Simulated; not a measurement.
Computed results, one entry a study.

```
! title: Re chain started as a zigzag under tension and compression
! method: DFT PBE, plane waves, PAW; relaxation at a fixed period (and 2 further levels or steps)
! program: unnamed code
! settings of one run: stretch 1.3, cutoff 420 eV, 1×1×20 k-mesh, Fermi-Dirac occupations, smearing width 0.05 eV, collinear spin, starting moments 2 2 μB
! cost: 19 runs, 14 min in all on 4 threads of Arm Neoverse V1, shared host (the runs of this entry)
! notes: In doubt: warnings of the run leave room for a lower electronic state (in some of the runs), so energies may not be the lowest and differences between runs may mislead. Values taken over the cell’s volume include its vacuum. The program’s warnings: seeded moment not kept. Spin-orbit coupling is left out. Spin-orbit coupling is left out, which matters for the bands of heavy atoms. No search over magnetic orders was made; another may lie lower.
! relaxed cell length: 3.201 Å
! conductance at period × 0.88: 4.97 G₀
! conductance at period × 1.0: 2.91 G₀
! conductance at period × 1.13: 3.18 G₀
! conductance at period × 1.3: 1.99 G₀
! absolute moment at period × 0.88: 2.53 μB
! absolute moment at period × 1.0: 0.997 μB
! absolute moment at period × 1.3: 2.99 μB
CELL_PARAMETERS angstrom
9.00000 0.00000 0.00000
0.00000 7.50000 0.00000
0.00000 0.00000 4.16098
ATOMIC_POSITIONS crystal
Re 0.43221 0.50000 0.00000
Re 0.56779 0.50000 0.50000
```

[Logs are printed without paths, hosts, clocks, repeated set-up lines and the standing remarks that a program may print on its own settings, such as how far it seeks lower states.]

[Hosts, paths, dates, database ids (printed as entryN), source tags and the programs' standing remarks are cut or masked in the printed files.]
